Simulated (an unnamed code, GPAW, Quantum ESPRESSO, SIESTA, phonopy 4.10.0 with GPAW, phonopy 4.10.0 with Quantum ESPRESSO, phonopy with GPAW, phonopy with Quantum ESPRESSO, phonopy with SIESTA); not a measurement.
# Rb3SI (Pm-3m): modes at Γ in several programs

Aim: the zone-centre modes of Rb3SI (Pm-3m) from the forces on displaced atoms, in more than one program.

Main program and level: Quantum ESPRESSO 7.5; DFT PBE, plane waves, GBRV ultrasoft pseudopotentials (first level).

This is a report of a sequence of runs, with most program output left out.

The structure was built from a prototype and need not be the compound's stable phase.

**1. Starting point**

Symmetry: Pm-3m, No. 221, cubic system. Conventional cell: a = 6.384 Å, b = 6.384 Å, c = 6.384 Å, α = 90.00°, β = 90.00°, γ = 90.00°. Nearest to I lie 12 Rb at 4.51 Å. S has 6 Rb at 3.19 Å nearest. Nearest to Rb lie 2 S at 3.19 Å and 8 Rb at 4.51 Å and 4 I at 4.51 Å. Farther neighbours and most contacts between anions are not listed.

**2. A first look**

A cheap run with smearing and empty bands tells whether the crystal has a gap, which sets the smearing width and the k meshes later on.

This step: DFT PBE, scalar-relativistic, plane waves, PAW; PAW set soft_1 (unnamed code).

input.yaml reads:

```yaml
crystal:
  lattice:
    - [6.384, 0.0, 0.0]
    - [0.0, 6.384, 0.0]
    - [0.0, 0.0, 6.384]
  atoms:
    - { symbol: I, position: [0.0, 0.0, 0.0] }
    - { symbol: S, position: [0.5, 0.5, 0.5] }
    - { symbol: Rb, position: [0.5, 0.5, 0.0] }
    - { symbol: Rb, position: [0.5, 0.0, 0.5] }
    - { symbol: Rb, position: [0.0, 0.5, 0.5] }
kpoints:
  mp_grid: { grid: [4, 4, 4] }
hamiltonian:
  xc: pbe
  pseudopotentials: { kind: paw, paw: { folder: soft_1 } }
scf:
  occupations: { method: gaussian, width: 0.1 }
output:
  forces: true
  stress: true
  eigenvalues: true
```

Command:

```bash
dft run input.yaml --threads 2 --pin off --max-ram 5120MiB --backend cpu --events-out ev --progress --plain --runs-dir out
```

Elapsed: 2.9 s, on 2 threads of Arm Neoverse V1, shared host; peak memory 0.47 GiB; 5.6 s of CPU time.

Worked out from the results:

```yaml
pressure: -0.1817 GPa
gap_on_the_k_mesh: 1.316 eV
volume_per_atom: 52.04 Å³
```

A gap of 1.3 eV opens on this mesh, so the crystal is taken as an insulator; the start stands at -0.18 GPa.

**3. The level's own cell, Quantum ESPRESSO PBE**

A level has its own equilibrium cell, which is sought here; levels that aren't relaxed below take the first one's cell. Plane waves with GBRV ultrasoft potentials: the basis doesn't move with the atoms and converges with the cutoff.

This step: DFT PBE, plane waves, GBRV ultrasoft pseudopotentials (Quantum ESPRESSO 7.5).

relax.py reads:

```python
import os
import numpy as np
from ase.io import read, write
from ase.calculators.espresso import Espresso, EspressoProfile
from ase.constraints import FixSymmetry
from ase.optimize import BFGS
from ase.filters import FrechetCellFilter

def calculator(label):
    return Espresso(profile=EspressoProfile(command='mpirun -n 2 pw.x -nk 2', pseudo_dir=os.path.abspath('pseudo')), directory=label,
                    pseudopotentials={'I': 'I.upf', 'S': 'S.upf', 'Rb': 'Rb.upf'}, kpts=(4, 4, 4),
                    input_data=dict(ecutwfc=54.0, ecutrho=324.0, occupations='smearing', smearing='gaussian', degauss=0.002, conv_thr=1e-10,
                                    mixing_beta=0.7, electron_maxstep=200, tprnfor=True, tstress=True))

atoms = read('POSCAR')
atoms.set_constraint(FixSymmetry(atoms, symprec=1e-3))
atoms.calc = calculator('relax')
opt = BFGS(FrechetCellFilter(atoms), trajectory='relax.traj')
if not opt.run(fmax=0.002, steps=80):
    raise RuntimeError('relaxation not converged')
print('cell', atoms.cell.cellpar().round(4), 'volume per atom', round(atoms.get_volume() / len(atoms), 4))
```

POSCAR reads:

```
I  S  Rb
 1.0000000000000000
     6.3840000000000003    0.0000000000000000    0.0000000000000000
     0.0000000000000000    6.3840000000000003    0.0000000000000000
     0.0000000000000000    0.0000000000000000    6.3840000000000003
 I   S   Rb 
   1   1   3
Direct
  0.0000000000000000  0.0000000000000000  0.0000000000000000
  0.5000000000000000  0.5000000000000000  0.5000000000000000
  0.5000000000000000  0.5000000000000000  0.0000000000000000
  0.5000000000000000  0.0000000000000000  0.5000000000000000
  0.0000000000000000  0.5000000000000000  0.5000000000000000
```

Command:

```bash
python relax.py
```

Step by step:

| step | energy less that of the first step (eV) | volume (Å³) |
| --- | --- | --- |
| 1 | 0.0000 | 260.18 |
| 2 | -0.0002 | 260.04 |
| 3 | -0.0029 | 255.22 |

```
conventional cell, symmetrised  before  after  change
                         a (Å)   6.384  6.343  -0.6 %
                         b (Å)   6.384  6.343  -0.6 %
                         c (Å)   6.384  6.343  -0.6 %
              volume (Å³/atom)   52.04  51.04  -1.9 %
```

The relaxed structure:

```
CELL_PARAMETERS angstrom
6.34318 0.00000 0.00000
0.00000 6.34318 0.00000
0.00000 0.00000 6.34318
ATOMIC_POSITIONS crystal
I 0.00000 0.00000 0.00000
S 0.50000 0.50000 0.50000
Rb 0.50000 0.50000 0.00000
Rb 0.50000 0.00000 0.50000
Rb 0.00000 0.50000 0.50000
```

Worked out from the results:

| Property | Result |
| --- | --- |
| volume per atom | 51.04 Å³ |

The cutoff is raised for this step, since the stress converges more slowly than the forces and a low one would shrink the cell.

**4. Forces on displaced atoms, Quantum ESPRESSO PBE (own cell)**

At the zone centre all cells move alike, so single atoms of the unit cell are moved, by 0.02 Å along the few directions that symmetry leaves unlike.

forces.py reads:

```python
import os
import numpy as np
from ase.io import read, write
from ase.calculators.espresso import Espresso, EspressoProfile
from glob import glob

def calculator(label):
    return Espresso(profile=EspressoProfile(command='mpirun -n 2 pw.x -nk 2', pseudo_dir=os.path.abspath('pseudo')), directory=label,
                    pseudopotentials={'I': 'I.upf', 'S': 'S.upf', 'Rb': 'Rb.upf'}, kpts=(4, 4, 4),
                    input_data=dict(ecutwfc=40.0, ecutrho=240.0, occupations='smearing', smearing='gaussian', degauss=0.002, conv_thr=1e-10,
                                    mixing_beta=0.7, electron_maxstep=200, tprnfor=True, tstress=False))

forces = []
for name in sorted(glob('POSCAR-*')):
    atoms = read(name, format='vasp')
    atoms.calc = calculator(name.replace('POSCAR', 'disp'))
    forces.append(atoms.get_forces())
    print(name, 'energy', round(atoms.get_potential_energy(), 6), 'eV  largest force', round(float(abs(forces[-1]).max()), 5), 'eV/A', flush=True)
np.save('forces.npy', np.array(forces))
```

POSCAR reads:

```
I  S  Rb
 1.0000000000000000
     6.3431790999999977    0.0000000000000000    0.0000000000000000
     0.0000000000000000    6.3431790999999977    0.0000000000000000
     0.0000000000000000    0.0000000000000000    6.3431790999999977
 I   S   Rb 
   1   1   3
Direct
  0.0000000000000000  0.0000000000000000  0.0000000000000000
  0.5000000000000000  0.5000000000000000  0.5000000000000000
  0.5000000000000000  0.5000000000000000  0.0000000000000000
  0.5000000000000000  0.0000000000000000  0.5000000000000000
  0.0000000000000000  0.5000000000000000  0.5000000000000000
```

displace.py reads:

```python
import phonopy
from phonopy.interface.calculator import read_crystal_structure, write_supercells_with_displacements

cell, info = read_crystal_structure('POSCAR', interface_mode='vasp')
ph = phonopy.Phonopy(cell, supercell_matrix=[1, 1, 1], primitive_matrix='P')
ph.generate_displacements(distance=0.02)
write_supercells_with_displacements('vasp', ph.supercell, ph.supercells_with_displacements)
ph.save('phonopy_disp.yaml')
print(len(ph.supercells_with_displacements), 'displaced supercells of', len(ph.supercell), 'atoms')
```

Command:

```bash
python displace.py
python forces.py
```

The largest force components lie between 0.0049 and 0.054 eV/Å; forces this small want a tight SCF. The forces are taken at 40 Ry, well under the cutoff of the relaxation, so they carry a larger basis error.

**5. From forces to phonons, Quantum ESPRESSO PBE (own cell)**

Forces over shifts give the constants, symmetry fills in the rest, and the drift of the forces is removed so that the acoustic modes vanish at Γ.

phonons.py reads:

```python
import numpy as np
import phonopy

ph = phonopy.load('phonopy_disp.yaml', produce_fc=False, is_nac=False)
f = np.load('forces.npy')
ph.forces = f - f.mean(axis=1, keepdims=True)
ph.produce_force_constants()
ph.symmetrize_force_constants()
ph.run_qpoints([[0, 0, 0]])
print('THz', np.round(ph.qpoints.frequencies[0], 3))
ph.set_irreps([0, 0, 0], degeneracy_tolerance=0.05)
ph.show_irreps()
```

Command:

```bash
python phonons.py
```

Numbers from this step:

```yaml
highest_optical_zone_centre_mode_no_lo_to_term: 174.0 cm⁻¹
lowest_optical_zone_centre_mode: -25.47 cm⁻¹
```

No LO-TO term; unit eigenvectors of the mass-weighted matrix. Modes at Γ, with each element's share of the kinetic energy (negative means imaginary):

| mode | frequency (cm⁻¹) | symmetry | I % | S % | Rb % |
| --- | --- | --- | --- | --- | --- |
| 1 | -25.5 | T1u | 60 | 0 | 40 |
| 2 | -25.5 | T1u | 60 | 0 | 40 |
| 3 | -25.5 | T1u | 60 | 0 | 40 |
| 4 | -11.8 | T2u | 0 | 0 | 100 |
| 5 | -11.8 | T2u | 0 | 0 | 100 |
| 6 | -11.8 | T2u | 0 | 0 | 100 |
| 7 | 0.0 | T1u | 31 | 8 | 62 |
| 8 | 0.0 | T1u | 31 | 8 | 62 |
| 9 | 0.0 | T1u | 31 | 8 | 62 |
| 10 | 61.6 | T1u | 9 | 20 | 70 |
| 11 | 61.6 | T1u | 9 | 20 | 70 |
| 12 | 61.6 | T1u | 9 | 20 | 70 |
| 13 | 174.0 | T1u | 0 | 72 | 28 |
| 14 | 174.0 | T1u | 0 | 72 | 28 |
| 15 | 174.0 | T1u | 0 | 72 | 28 |

Displacements in mode 1 (-25.5 cm⁻¹), the largest set to 1:
```
I1   1.00  0.32 -0.16
S2   0.01  0.00  0.00
Rb3 -0.70 -0.23  0.02
Rb4 -0.70 -0.03  0.12
Rb5 -0.09 -0.23  0.12
```

Displacements in mode 15 (174.0 cm⁻¹), the largest set to 1:
```
I1   0.00  0.00 -0.01
S2   0.00 -0.27  1.00
Rb3  0.00  0.00 -0.38
Rb4  0.00  0.10  0.01
Rb5  0.00  0.00  0.01
```

The lowest optical mode at Γ is imaginary, 25i cm⁻¹.

**6. The level's own cell, GPAW PBE**

A level has its own equilibrium cell, which is sought here; levels that aren't relaxed below take the first one's cell. Plane waves don't move with the atoms and converge with the cutoff; the PAW setups add fixed atomic parts.

This step: DFT PBE, scalar-relativistic, plane waves, GPAW PAW setups (GPAW 26.7.0).

relax.py reads:

```python
import os
import numpy as np
from ase.io import read, write
from gpaw import GPAW, PW, FermiDirac
from ase.constraints import FixSymmetry
from ase.optimize import BFGS
from ase.filters import FrechetCellFilter

def calculator(label):
    return GPAW(mode=PW(650), xc='PBE', kpts={'size': (4, 4, 4), 'gamma': True}, occupations=FermiDirac(0.01),
                convergence={'forces': 1e-4, 'density': 1e-7}, maxiter=200, txt=label + '.txt')

atoms = read('POSCAR')
atoms.set_constraint(FixSymmetry(atoms, symprec=1e-3))
atoms.calc = calculator('relax')
opt = BFGS(FrechetCellFilter(atoms), trajectory='relax.traj')
if not opt.run(fmax=0.002, steps=80):
    raise RuntimeError('relaxation not converged')
print('cell', atoms.cell.cellpar().round(4), 'volume per atom', round(atoms.get_volume() / len(atoms), 4))
```

POSCAR is that of step 4.

Command:

```bash
mpirun -n 2 gpaw python relax.py
```

Little changed from the start: no atom moved by 0.005 Å and no cell edge by 0.1 %.

Worked out from the results:

| Quantity | Value |
| --- | --- |
| volume per atom | 51.09 Å³ |

Its volume is 0.1 % above that of the first level. The cutoff is raised for this step, since the stress converges more slowly than the forces and a low one would shrink the cell.

**7. Forces on displaced atoms, GPAW PBE (own cell)**

forces.py reads:

```python
import os
import numpy as np
from ase.io import read, write
from gpaw import GPAW, PW, FermiDirac
from glob import glob
from ase.parallel import parprint, world

def calculator(label):
    return GPAW(mode=PW(500), xc='PBE', kpts={'size': (4, 4, 4), 'gamma': True}, occupations=FermiDirac(0.01),
                convergence={'forces': 1e-4, 'density': 1e-7}, maxiter=200, txt=label + '.txt')

forces = []
for name in sorted(glob('POSCAR-*')):
    atoms = read(name, format='vasp')
    atoms.calc = calculator(name.replace('POSCAR', 'disp'))
    forces.append(atoms.get_forces())
    parprint(name, 'energy', round(atoms.get_potential_energy(), 6), 'eV  largest force', round(float(abs(forces[-1]).max()), 5), 'eV/A', flush=True)
if world.rank == 0:
    np.save('forces.npy', np.array(forces))
```

POSCAR reads:

```
I  S  Rb
 1.0000000000000000
     6.3450799000000000    0.0000000000000000    0.0000000000000000
     0.0000000000000000    6.3450799000000000    0.0000000000000000
     0.0000000000000000    0.0000000000000000    6.3450799000000000
 I   S   Rb 
   1   1   3
Direct
  0.0000000000000000  0.0000000000000000  0.0000000000000000
  0.5000000000000000  0.5000000000000000  0.5000000000000000
  0.5000000000000000  0.5000000000000000  0.0000000000000000
  0.5000000000000000  0.0000000000000000  0.5000000000000000
  0.0000000000000000  0.5000000000000000  0.5000000000000000
```

displace.py is that of step 4.

Command:

```bash
python displace.py
mpirun -n 2 gpaw python forces.py
```

Worked out from the results:

```yaml
net_force_left_over_by_displaced_cell: 0, 0, 1.00e-5 eV/Å
```

The largest force components lie between 0.0050 and 0.052 eV/Å.

**8. From forces to phonons, GPAW PBE (own cell)**

phonons.py is that of step 5.

Command:

```bash
python phonons.py
```

Worked out from the results:

```
highest optical zone-centre mode (no LO-TO term) : 173.6 cm⁻¹
lowest optical zone-centre mode                  : -24.48 cm⁻¹
```

No LO-TO term; unit eigenvectors of the mass-weighted matrix. The modes at Γ (shares of kinetic energy by element, %) (negative means imaginary):

```csv
mode,frequency (cm⁻¹),symmetry,I %,S %,Rb %
1,-24.5,T1u,60,0,40
2,-24.5,T1u,60,0,40
3,-24.5,T1u,60,0,40
4,-12.2,T2u,0,0,100
5,-12.2,T2u,0,0,100
6,-12.2,T2u,0,0,100
7,0.0,T1u,31,8,62
8,0.0,T1u,31,8,62
9,0.0,T1u,31,8,62
10,60.6,T1u,10,21,69
11,60.6,T1u,10,21,69
12,60.6,T1u,10,21,69
13,173.6,T1u,0,71,29
14,173.6,T1u,0,71,29
15,173.6,T1u,0,71,29
```

The highest optical mode goes from 174.0 cm⁻¹ in the first level to 173.6 cm⁻¹, in a cell 0.1 % larger.

**9. Side by side: Quantum ESPRESSO PBE GBRV ultrasoft 40 (own cell) and GPAW PBE 500 (own cell)**

Modes are matched by rank at each shared wavevector, so modes of unlike symmetry can be paired where their order differs.

Worked out from the results:

```
root-mean-square difference : 0.77 cm⁻¹
largest difference          : 1.02 cm⁻¹
```

Mode numbers are those of the first run; the acoustic modes at Γ are left out. Frequencies side by side, by row:

```csv
q (reciprocal lattice),mode,Quantum ESPRESSO PBE GBRV ultrasoft 40 (own cell) (cm⁻¹),GPAW PBE 500 (own cell) (cm⁻¹)
0 0 0,1,-25.47,-24.48
0 0 0,2,-25.47,-24.48
0 0 0,3,-25.47,-24.48
0 0 0,4,-11.8,-12.25
0 0 0,5,-11.8,-12.25
0 0 0,6,-11.8,-12.25
0 0 0,10,61.61,60.59
0 0 0,11,61.61,60.59
0 0 0,12,61.61,60.59
0 0 0,13,174,173.6
0 0 0,14,174,173.6
0 0 0,15,174,173.6
```

The largest difference on the solved modes is 1.02 cm⁻¹, 0.59 % of the first level's highest frequency.

**10. Relaxing the cell, SIESTA PBE SZP**

A level has its own equilibrium cell, which is sought here; levels that aren't relaxed below take the first one's cell. Strictly confined atomic orbitals (SZP) keep the basis small; forces then carry an error of the basis and a ripple from the real-space grid.

This step: DFT PBE, numerical atomic orbitals (SZP), PseudoDojo norm-conserving pseudopotentials converted to PSML (SIESTA 5.4.2).

relax.py reads:

```python
import os
import numpy as np
from ase.io import read, write
from ase.units import Rydberg
from ase.calculators.siesta import Siesta
from ase.calculators.siesta.parameters import Species
from ase.constraints import FixSymmetry
from ase.optimize import BFGS
from ase.filters import FrechetCellFilter

def calculator(label):
    return Siesta(label='siesta', directory=label, command='mpirun -n 2 siesta < PREFIX.fdf > PREFIX.out', xc='PBE', basis_set='SZP',
                  energy_shift=0.005 * Rydberg, mesh_cutoff=800 * Rydberg, spin='non-polarized', pseudo_path=os.path.abspath('pseudo'), symlink_pseudos=True,
                  species=[Species(symbol=e, basis_set='SZP', pseudopotential=e + '.psml') for e in ['I', 'S', 'Rb']],
                  fdf_arguments={'kgrid.MonkhorstPack': ['4 0 0 0.0', '0 4 0 0.0', '0 0 4 0.0'], 'SCF.DM.Tolerance': 1e-6, 'MaxSCFIterations': 200, 'SCF.MustConverge': True,
                                 'ElectronicTemperature': '0.01 eV', 'SCF.Mixer.Weight': 0.2, 'SCF.Mixer.History': 8, 'Diag.ParallelOverK': True,
                                 'Grid.CellSampling': ['0.5 0.5 0.0', '0.5 0.0 0.5', '0.0 0.5 0.5']})

atoms = read('POSCAR')
atoms.set_constraint(FixSymmetry(atoms, symprec=1e-3))
atoms.calc = calculator('relax')
opt = BFGS(FrechetCellFilter(atoms), trajectory='relax.traj')
if not opt.run(fmax=0.002, steps=80):
    raise RuntimeError('relaxation not converged')
print('cell', atoms.cell.cellpar().round(4), 'volume per atom', round(atoms.get_volume() / len(atoms), 4))
```

POSCAR reads:

```
I  S  Rb
 1.0000000000000000
     6.3431790999999977    0.0000000000000000    0.0000000000000000
     0.0000000000000000    6.3431790999999977    0.0000000000000000
     0.0000000000000000    0.0000000000000000    6.3431790999999977
 I   S   Rb 
   1   1   3
Direct
  0.0000000000000000  0.0000000000000000  0.0000000000000000
  0.5000000000000000  0.5000000000000000  0.5000000000000000
  0.5000000000000000  0.5000000000000000  0.0000000000000000
  0.5000000000000000  0.0000000000000000  0.5000000000000000
  0.0000000000000000  0.5000000000000000  0.5000000000000000
```

Command:

```bash
python relax.py
```

The steps of the relaxation:

| step | energy less that of the first step (eV) | volume (Å³) |
| --- | --- | --- |
| 1 | 0.0000 | 255.22 |
| 2 | -0.0047 | 255.95 |
| 3 | -0.0659 | 276.70 |

| conventional cell, symmetrised | before | after | change |
| --- | --- | --- | --- |
| a (Å) | 6.343 | 6.516 | +2.7 % |
| b (Å) | 6.343 | 6.516 | +2.7 % |
| c (Å) | 6.343 | 6.516 | +2.7 % |
| volume (Å³/atom) | 51.04 | 55.34 | +8.4 % |

The relaxed structure:

```
CELL_PARAMETERS angstrom
6.51635 0.00000 0.00000
0.00000 6.51635 0.00000
0.00000 0.00000 6.51635
ATOMIC_POSITIONS crystal
I 0.00000 0.00000 0.00000
S 0.50000 0.50000 0.50000
Rb 0.50000 0.50000 0.00000
Rb 0.50000 0.00000 0.50000
Rb 0.00000 0.50000 0.50000
```

Numbers from this step:

```yaml
volume_per_atom: 55.34 Å³
```

Its volume is 8.4 % above that of the first level, more than one functional should allow: the basis or the potentials of one of the two are at fault.

**11. Displaced cells, SIESTA PBE SZP (own cell)**

forces.py reads:

```python
import os
import numpy as np
from ase.io import read, write
from ase.units import Rydberg
from ase.calculators.siesta import Siesta
from ase.calculators.siesta.parameters import Species
from glob import glob

def calculator(label):
    return Siesta(label='siesta', directory=label, command='mpirun -n 2 siesta < PREFIX.fdf > PREFIX.out', xc='PBE', basis_set='SZP',
                  energy_shift=0.005 * Rydberg, mesh_cutoff=800 * Rydberg, spin='non-polarized', pseudo_path=os.path.abspath('pseudo'), symlink_pseudos=True,
                  species=[Species(symbol=e, basis_set='SZP', pseudopotential=e + '.psml') for e in ['I', 'S', 'Rb']],
                  fdf_arguments={'kgrid.MonkhorstPack': ['4 0 0 0.0', '0 4 0 0.0', '0 0 4 0.0'], 'SCF.DM.Tolerance': 1e-6, 'MaxSCFIterations': 200, 'SCF.MustConverge': True,
                                 'ElectronicTemperature': '0.01 eV', 'SCF.Mixer.Weight': 0.2, 'SCF.Mixer.History': 8, 'Diag.ParallelOverK': True,
                                 'Grid.CellSampling': ['0.5 0.5 0.0', '0.5 0.0 0.5', '0.0 0.5 0.5']})

forces = []
for name in sorted(glob('POSCAR-*')):
    atoms = read(name, format='vasp')
    atoms.calc = calculator(name.replace('POSCAR', 'disp'))
    forces.append(atoms.get_forces())
    print(name, 'energy', round(atoms.get_potential_energy(), 6), 'eV  largest force', round(float(abs(forces[-1]).max()), 5), 'eV/A', flush=True)
np.save('forces.npy', np.array(forces))
```

POSCAR reads:

```
I  S  Rb
 1.0000000000000000
     6.5163535999999960    0.0000000000000000    0.0000000000000000
     0.0000000000000000    6.5163535999999960    0.0000000000000000
     0.0000000000000000    0.0000000000000000    6.5163535999999960
 I   S   Rb 
   1   1   3
Direct
  0.0000000000000000  0.0000000000000000  0.0000000000000000
  0.5000000000000000  0.5000000000000000  0.5000000000000000
  0.5000000000000000  0.5000000000000000  0.0000000000000000
  0.5000000000000000  0.0000000000000000  0.5000000000000000
  0.0000000000000000  0.5000000000000000  0.5000000000000000
```

displace.py is that of step 7.

Command:

```bash
python displace.py
python forces.py
```

Worked out from the results:

```yaml
net_force_left_over_by_displaced_cell: 0, 0, 0 eV/Å
```

The largest force components lie between 0.0057 and 0.063 eV/Å.

(Continued in part 2 of 2.)

[Host names and launcher messages were left out of these logs when they were recorded.]

[Logs are printed without paths, hosts, clocks, repeated set-up lines and the standing remarks that a program may print on its own settings, such as how far it seeks lower states.]

[Hosts, paths, dates, database ids (printed as entryN), source tags and the programs' standing remarks are cut or masked in the printed files.]
